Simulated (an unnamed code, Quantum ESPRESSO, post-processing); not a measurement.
# Ballistic transmission: Be chain with a S atom bridging one bond, part 4 of 4

Wanted: the transmission near the Fermi level and the conductance of this junction: Be chain with a S atom bridging one bond.

Quantum ESPRESSO 7.5; plane-wave DFT, PBE, GBRV ultrasoft pseudopotentials; cross-check by the unnamed code with PAW datasets.

So far. Step 2 (Ground state): The run needed 22 iterations to bring the estimated error under 1e-07 Ry; the largest force on any atom, held or free, is 1.91 eV/Å. Step 3 (The open system): At no point does T exceed the number of channels.

**5. Cross-check with the unnamed code**

A second code with its own PAW datasets, on the same atoms.

Level of this step: plane-wave DFT, PBE, unnamed-code PAW (unnamed code).

Input file input.yaml:

```yaml
crystal:
  lattice:
    - [7.5, 0.0, 0.0]
    - [0.0, 7.5, 0.0]
    - [0.0, 0.0, 21.7]
  atoms:
    - { symbol: Be, position: [0.5, 0.5, 0.0] }
    - { symbol: Be, position: [0.5, 0.5, 0.099078341] }
    - { symbol: Be, position: [0.5, 0.5, 0.198156682] }
    - { symbol: Be, position: [0.5, 0.5, 0.297235023] }
    - { symbol: Be, position: [0.5, 0.5, 0.3963133641] }
    - { symbol: S, position: [0.713167761, 0.5, 0.4504608295] }
    - { symbol: Be, position: [0.5, 0.5, 0.5046082949] }
    - { symbol: Be, position: [0.5, 0.5, 0.6036866359] }
    - { symbol: Be, position: [0.5, 0.5, 0.702764977] }
    - { symbol: Be, position: [0.5, 0.5, 0.801843318] }
    - { symbol: Be, position: [0.5, 0.5, 0.900921659] }
kpoints:
  mp_grid: { grid: [1, 1, 4] }
hamiltonian:
  xc: pbe
scf:
  occupations: { method: fermi_dirac, width: 0.1 }
  convergence: { dr2_threshold: 1.0e-08 }
output:
  transmission:
    leads: [[0, 1]]
    e_range: [-2.0, 2.0]
    de: 0.05
    kmesh: [1, 1]
    reduced_basis: true
  write_potential: true
  write_density: true
  volumetric_format: npy
  elf: true
```

Run with:

```
dft run input.yaml --threads 2 --pin off --max-ram 4096MiB --backend cpu --events-out ev --progress --plain --runs-dir out
```

Numbers of over 12 decimals in the logs are rounded to 6 here.

The program printed:

```text
Engine: dft, aarch64-unknown-linux-gnu
Pseudopotentials: kind: paw
Pseudopotential: Be, paw, valence charge 2, recommended cutoff 420 eV (normal), Be.paw
Pseudopotential: S, paw, valence charge 6, recommended cutoff 420 eV (normal), S.paw
Functional definition: PBE
  parameter kappa = 0.804
  parameter beta = 0.066725
  exchange = pbe_x(kappa = kappa, mu = beta*pi^2/3)
  correlation = pbe_c(beta = beta)
Crystal: 11 atoms, lattice volume = 1220.625 Å³
Basis set: ecut = 420 eV, 23921 PW (Γ)
Bands: 24, of which v1, the nominal top of the filled ones, is band 13 counted from 1 (12 counted from 0)
Symmetry: 4 space group operations
Space group: Pmm2 (ITA 25), of the structure as read, at distance tolerance 1.1e-4 Å
k-points: 3 of 4
Non-local potential: Be, projectors of the file, l = 0: 2, l = 1: 2, l = 2: 1
Non-local potential: S, projectors of the file, l = 0: 2, l = 1: 2, l = 2: 2
PAW form: soft (Blöchl's): semilocal exchange-correlation on the pseudo side does not see the compensation charge
PAW one-centre angular grid: Be, 110 points (default); XC on 64 Gauss nodes
PAW one-centre angular grid: S, 110 points (default); XC on 64 Gauss nodes
Initial density: superposition of atomic densities (neutral atoms: chi_scale 0, normalization atom), corrected by the library's trained network
Initial wavefunctions: pseudopotential atomic-orbital guess
Functional: x = pbe(κ = 0.804, μ = 0.219515), c = pbe(β = 0.066725)
SCF iter   1: F=—  HF=-1808.685449 eV  |F-HF|=—  |Δ(HF+E_count)|=         —  Δρ=3.72e-3  dr2=3.01e-1  ethr=1.77e-3  ⟨swp⟩=18.3  Hψ=691  notcnv=0
preconditioner: auto → LDOS  [insulator: Δε(μ)=0.533 eV  Ē_g=3.804 eV  σ=0.100 eV  W_gap=0.87  n_scr=64 (ndim 8)  ℏωp=5.2 eV  f_vac=0.459  D(μ)=2.18/eV (n_scr^D=2)  ε∞_Penn≈2.9  β→1.0]
SCF iter   2: F=—  HF=-1808.639709 eV  |F-HF|=—  |Δ(HF+E_count)|=   4.57e-2  Δρ=8.05e-4  dr2=1.11e-2  ethr=1.16e-3  ⟨swp⟩=3.3  Hψ=167  notcnv=0
SCF iter   3: F=—  HF=-1808.641823 eV  |F-HF|=—  |Δ(HF+E_count)|=   2.11e-3  Δρ=3.99e-4  dr2=4.17e-3  ethr=4.25e-5  ⟨swp⟩=2.0  Hψ=107  notcnv=0
SCF iter   4: F=—  HF=-1808.640982 eV  |F-HF|=—  |Δ(HF+E_count)|=   8.41e-4  Δρ=8.95e-5  dr2=2.21e-4  ethr=1.60e-5  ⟨swp⟩=2.0  Hψ=94  notcnv=0
SCF iter   5: F=—  HF=-1808.641002 eV  |F-HF|=—  |Δ(HF+E_count)|=   2.06e-5  Δρ=3.99e-5  dr2=5.56e-5  ethr=8.50e-7  ⟨swp⟩=2.0  Hψ=109  notcnv=0
SCF iter   6: F=—  HF=-1808.640995 eV  |F-HF|=—  |Δ(HF+E_count)|=   7.34e-6  Δρ=1.06e-5  dr2=3.91e-6  ethr=2.14e-7  ⟨swp⟩=3.0  Hψ=134  notcnv=0
SCF iter   7: F=—  HF=-1808.640920 eV  |F-HF|=—  |Δ(HF+E_count)|=   7.47e-5  Δρ=2.81e-6  dr2=5.94e-7  ethr=1.50e-8  ⟨swp⟩=2.0  Hψ=113  notcnv=0
SCF iter   8: F=—  HF=-1808.640920 eV  |F-HF|=—  |Δ(HF+E_count)|=   2.29e-8  Δρ=8.24e-7  dr2=2.74e-8  ethr=2.29e-9  ⟨swp⟩=2.7  Hψ=114  notcnv=0
SCF iter   9: F=-1808.640920 eV  HF=-1808.640920 eV  |F-HF|=2.51e-10  |Δ(HF+E_count)|=   2.10e-9  Δρ=2.76e-7  dr2=2.18e-9  ethr=3.85e-11  ⟨swp⟩=8.7  Hψ=232  notcnv=0
SCF 1 converged in 9 iterations: F = -1808.640920 eV  dr2 = 2.18e-9
  greatest PAW one-centre occupation: 0.865 electrons in one spin orbital (limit 2), on the S atom at site 5 (counted from 0), in its partial waves of l = 0
transmission: 28 of 168 steps passed
transmission: 56 of 168 steps passed
[...]
transmission: 168 of 168 steps passed
WARN: The output density's exchange-correlation potential varies sharply where the density is thin. Do not read a vacuum level from v_tot or v_xc, or from such a field of the output density. On a cell that repeats whose density bears no net charge and no dipole along the vacuum's axis use v_es (v_loc + v_h of the components); under efield.dipole_correction with no amplitude use v_es + v_field, which holds any externa [...]
SCF converged after 9 iterations
Free energy (F): -1808.640920 eV
Harris-Foulkes:  -1808.640920 eV  (|F-HF|=2.51e-10)
Internal energy: -1808.516225 eV  (E = F + TS)
E sigma→0 (E₀):  -1808.578573 eV
Entropy (-TS):   -0.124695 eV (-11.336 meV/atom)
Fermi energy:    -2.653517 eV
--- Per-component energies (eV) ---
  E_band       = -152.673532
  E_kinetic    = 256.834178
  E_local      = -1079.413472  (includes V_loc(G=0)·N_el)
  E_nonlocal   = 86.750354
  E_hartree    = 428.746090
  E_xc         = -264.068894
  E_vxc        = -254.091109  (∫ρ·V_xc dr)
  E_paw        = -1196.614311  (= ΣΔE_a)
  E_vpaw       = -20.245819  (= ΣTr[D̂ρ^β])
  E_aug_tail   = -0.000003  (compensation charges beyond the density's cutoff)
  E_ewald      = -40.750166
  E_smearing   = -0.124695  (= −TS)
  E_closure    = 0.000000  (closes the sum)
  Σ components = -1808.640920   (vs F -1808.640920, Δ=0.00e0)
--- Band table (eV) ---
  k-point 0: bands = [... 9 lower, -4.1271, -3.8770, -3.0975, -2.9986, -2.3467, -2.2638, -2.1857, -1.9536, ... 7 higher]
  k-point 1: bands = [... 9 lower, -4.2837, -3.7197, -3.2352, -2.9107, -2.3369, -2.2658, -2.2192, -1.9451, ... 7 higher]
  k-point 2: bands = [... 9 lower, -4.4323, -3.5550, -3.3827, -2.8645, -2.3207, -2.2677, -2.2557, -1.9363, ... 7 higher]
--- Transmission ---
  basis      : 497 plane waves across, 28 finite elements along
  points     : 1, standing for a mesh of 1 x 1
  energies   : 81 from -2.000000 to 2.000000 eV about the Fermi level, 0.050000 eV apart; the leads are filled to 0.000000 eV, and channels, transmission and decay are at 0.000000 eV
  crystal 0  : Be1, at the sites [0, 1], period 2.1500 Å, over 21.50 Å; its Hamiltonian steps by up to 31.6 meV: too much for a lead, lay more layers or, if its atoms are ordered, name the step of that order
    offset         : up to 0.0000 Å between an atom of the period and one for which it stands
    channels       : 0.000000e0 a spin
    conductance    : none, the energies end too early or step too widely for 300 K: set another output.transmission.e_range or a lower de, or, where they end at an eighth of basis.ecutwfc, a higher one
    slowest decay  : 0.1269 /Å at (0.0000, 0.0000)
  junction   : crystal 0 to crystal 0, -0.42 to 19.13 Å
    transmission   : 0.000000e0 a spin
    error estimate : 0.000000e0 a spin from the reduction of the transverse basis, at the most 3.005099e-5 at 0.300000 eV
    conductance    : none, the energies end too early or step too widely for 300 K: set another output.transmission.e_range or a lower de, or, where they end at an eighth of basis.ecutwfc, a higher one
```

The job ended after 28 s (2 threads of Arm Neoverse V2, shared host; peak memory 0.83 GiB).

Numbers from this step:

```
free energy                                  : -1808.6409 eV
energy at zero smearing                      : -1808.5786 eV
smearing term TS                             : 0.1247 eV
Fermi energy                                 : -2.654 eV
symmetry operations                          : 4
step of the lead's Hamiltonian over a period : 31.6 meV
```

Per spin. Transmission against energy, zero at the Fermi level:

```
energy (eV)  transmission
     -2.000         0.494
     -1.800         0.520
     -1.600         0.549
     -1.400         0.581
     -1.200         0.620
     -1.000         0.669
     -0.800         0.727
     -0.600         0.783
     -0.450         0.804
     -0.400         0.799
     -0.200         0.456
      0.000             0
      0.200             0
      0.350         0.633
      0.400         0.248
      0.600        0.0852
      0.800        0.0692
      1.000        0.0667
      1.200        0.0661
      1.400        0.0638
      1.600        0.0593
      1.800        0.0548
      2.000        0.0559
```

Per spin. The open channels by energy, zero at the Fermi level:

```csv
energy (eV),open channels
-2.00,1
-1.90,1
-1.80,1
-1.70,1
-1.55,1
-1.45,1
-1.35,1
-1.25,1
-1.15,1
-1.05,1
-0.90,1
-0.80,1
-0.70,1
-0.60,1
-0.50,1
-0.40,1
-0.25,1
-0.15,0
-0.05,0
0.00,0
0.05,0
0.15,0
0.25,0
0.40,2
0.50,2
0.60,2
0.70,2
0.80,2
0.90,2
1.05,2
1.15,2
1.25,2
1.35,2
1.45,2
1.55,2
1.70,2
1.80,2
1.90,2
2.00,2
```

Valence density in the ca plane at fractional y = 0.500, with atoms of Be and S within 0.2 Å of it. It is the smooth field of the valence electrons, not physical close to the nuclei.

Ten even steps from '0' (0.0 e/Å³) to '9' (1.1 e/Å³), each cell a mean:
```
00000000000000000000000000000000000000000000
00000000000000000000000000000000000000000000
00000000000000000000001222100000000000000000
00000000000000000000014675210000000000000000
00000000000000000000137879510000000000000000
00000000000000000000149529720000000000000000
00000000000000000000149879621000000000000000
11101111001111101111136887521111001111001111
22101222102222101221124444311222102222112222
33202333102333102332112222101333102333102333
33102333102332112333101111012333102332102332
21101121101111111222110000012221101111111221
00000000000000000111100000001110000000000000
00000000000000000000000000000000000000000000
00000000000000000000000000000000000000000000
00000000000000000000000000000000000000000000
00000000000000000000000000000000000000000000
00000000000000000000000000000000000000000000
00000000000000000000000000000000000000000000
00000000000000000000000000000000000000000000
```
Columns run along c (16.0 Å, from fractional 0.05 to 0.79 of the cell), rows up along a (7.5 Å). Atoms in or near the plane, at fractional coordinates: Be at (0.10, 0.50), Be at (0.20, 0.50), Be at (0.30, 0.50), Be at (0.40, 0.50), S at (0.45, 0.71), Be at (0.50, 0.50), Be at (0.60, 0.50), Be at (0.70, 0.50).

ELF in the ca plane at fractional y = 0.500, with atoms of Be and S within 0.2 Å of it. It is the smooth field of the valence electrons, not physical close to the nuclei.

Ten even steps from '0' (0.00 × 1e-1) to '9' (9.98 × 1e-1), each cell a mean:
```
00000000000000000000012232100000000000000000
00000000000000000000245665431000000000000000
00000000000000000001467888752000000000000000
11000010000121000002578888864100000110000110
42101232101353100002688547874100012442101332
76213675213786311112687206874111125775213674
98425897326998524532588437873245337998326897
99526999427999526863478778853588338999427998
99506999418999417994147778612799318999318999
99718999629999629997004776103999629999539999
99617999518999329999301664017999517999318999
99516999417999328999833554259999516999328999
99526999526997338999974444589999525998337998
87324787324775236999974323689998423686225886
54112464112442114799863112479986211343113553
21000121000110002477531001246763100111001221
00000000000000000132100000012321000000000000
00000000000000000000000000000000000000000000
00000000000000000000000000000000000000000000
00000000000000000000000000000000000000000000
```
Columns run along c (16.0 Å, from fractional 0.05 to 0.79 of the cell), rows up along a (7.5 Å). Atoms in or near the plane, at fractional coordinates: Be at (0.10, 0.50), Be at (0.20, 0.50), Be at (0.30, 0.50), Be at (0.40, 0.50), S at (0.45, 0.71), Be at (0.50, 0.50), Be at (0.60, 0.50), Be at (0.70, 0.50).

**6. All levels side by side**

All levels:

```
                   step  T at the Fermi level (per spin)  conductance (G0)  r.m.s. T(E) from the first  CPU time of the step (s)  peak memory (GiB)
                unnamed                                0                 -                           0                     54.23              0.834
                 pwcond                                0                 0                      0.1355                         -                  -
pwcond, changed setting                                0                 0                      0.1574                         -                  -
```

Per spin. Transmission against energy, zero at the Fermi level:

| energy (eV) | unnamed code | pwcond | pwcond, changed setting |
| --- | --- | --- | --- |
| -2.00 | 0.494 | 0.488 | 0.478 |
| -1.90 | 0.507 | 0.499 | 0.490 |
| -1.80 | 0.520 | 0.512 | 0.503 |
| -1.70 | 0.534 | 0.525 | 0.518 |
| -1.60 | 0.549 | 0.540 | 0.533 |
| -1.50 | 0.564 | 0.555 | 0.549 |
| -1.40 | 0.581 | 0.571 | 0.566 |
| -1.20 | 0.620 | 0.604 | 0.602 |
| -1.10 | 0.643 | 0.623 | 0.621 |
| -1.00 | 0.669 | 0.643 | 0.642 |
| -0.90 | 0.697 | 0.665 | 0.665 |
| -0.80 | 0.727 | 0.689 | 0.691 |
| -0.70 | 0.757 | 0.714 | 0.717 |
| -0.60 | 0.783 | 0.738 | 0.743 |
| -0.50 | 0.801 | 0.758 | 0.766 |
| -0.40 | 0.799 | 0.768 | 0.781 |
| -0.30 | 0.744 | 0.757 | 0.778 |
| -0.20 | 0.456 | 0.700 | 0.732 |
| -0.10 | 0 | 0.498 | 0.550 |
| 0.00 | 0 | 0 | 0 |
| 0.10 | 0 | 0 | 0 |
| 0.20 | 0 | 0 | 0 |
| 0.30 | 0.373 | 0 | 0 |
| 0.40 | 0.248 | 0.786 | 0.937 |
| 0.50 | 0.115 | 0.188 | 0.218 |
| 0.60 | 0.0852 | 0.0993 | 0.108 |
| 0.70 | 0.0739 | 0.0765 | 0.0810 |
| 0.80 | 0.0692 | 0.0697 | 0.0727 |
| 0.90 | 0.0673 | 0.0680 | 0.0704 |
| 1.00 | 0.0667 | 0.0677 | 0.0697 |
| 1.10 | 0.0664 | 0.0671 | 0.0690 |
| 1.20 | 0.0661 | 0.0661 | 0.0678 |
| 1.40 | 0.0638 | 0.0635 | 0.0650 |
| 1.50 | 0.0618 | 0.0621 | 0.0635 |
| 1.60 | 0.0593 | 0.0607 | 0.0620 |
| 1.70 | 0.0568 | 0.0592 | 0.0604 |
| 1.80 | 0.0548 | 0.0580 | 0.0590 |
| 1.90 | 0.0541 | 0.0577 | 0.0584 |
| 2.00 | 0.0559 | 0.0593 | 0.0595 |

**7. Results**

| Property | Result |
| --- | --- |
| conductance by pwcond, in doubt | 0 G₀ |
| conductance by the unnamed code | 0 G₀ |

**Reading.** pwcond (PBE, GBRV ultrasoft) gives 0 G₀ and the unnamed code (PAW) 0 G₀ a cell at the Fermi level; both codes find a gap in the lead at the Fermi level, so the value says nothing about the junction. No independent third code was run. In the second code the Fermi level lies in a gap of the lead, so a small shift of that gap decides the value. The unnamed code for its part finds a step of 32 meV across the lead's period inside the junction cell, more than a lead should have. The geometry is as built, not relaxed, and the leads are short.

[Logs are printed without paths, hosts, clocks, repeated set-up lines and the standing remarks that a program may print on its own settings, such as how far it seeks lower states.]

[Hosts, paths, dates, database ids (printed as entryN), source tags and the programs' standing remarks are cut or masked in the printed files.]

[Maps of the electrostatic potential energy from the unnamed code leave out the sawtooth potential of an applied field or a dipole correction, so their vacuum need not be flat; planar profiles and work functions include it.]
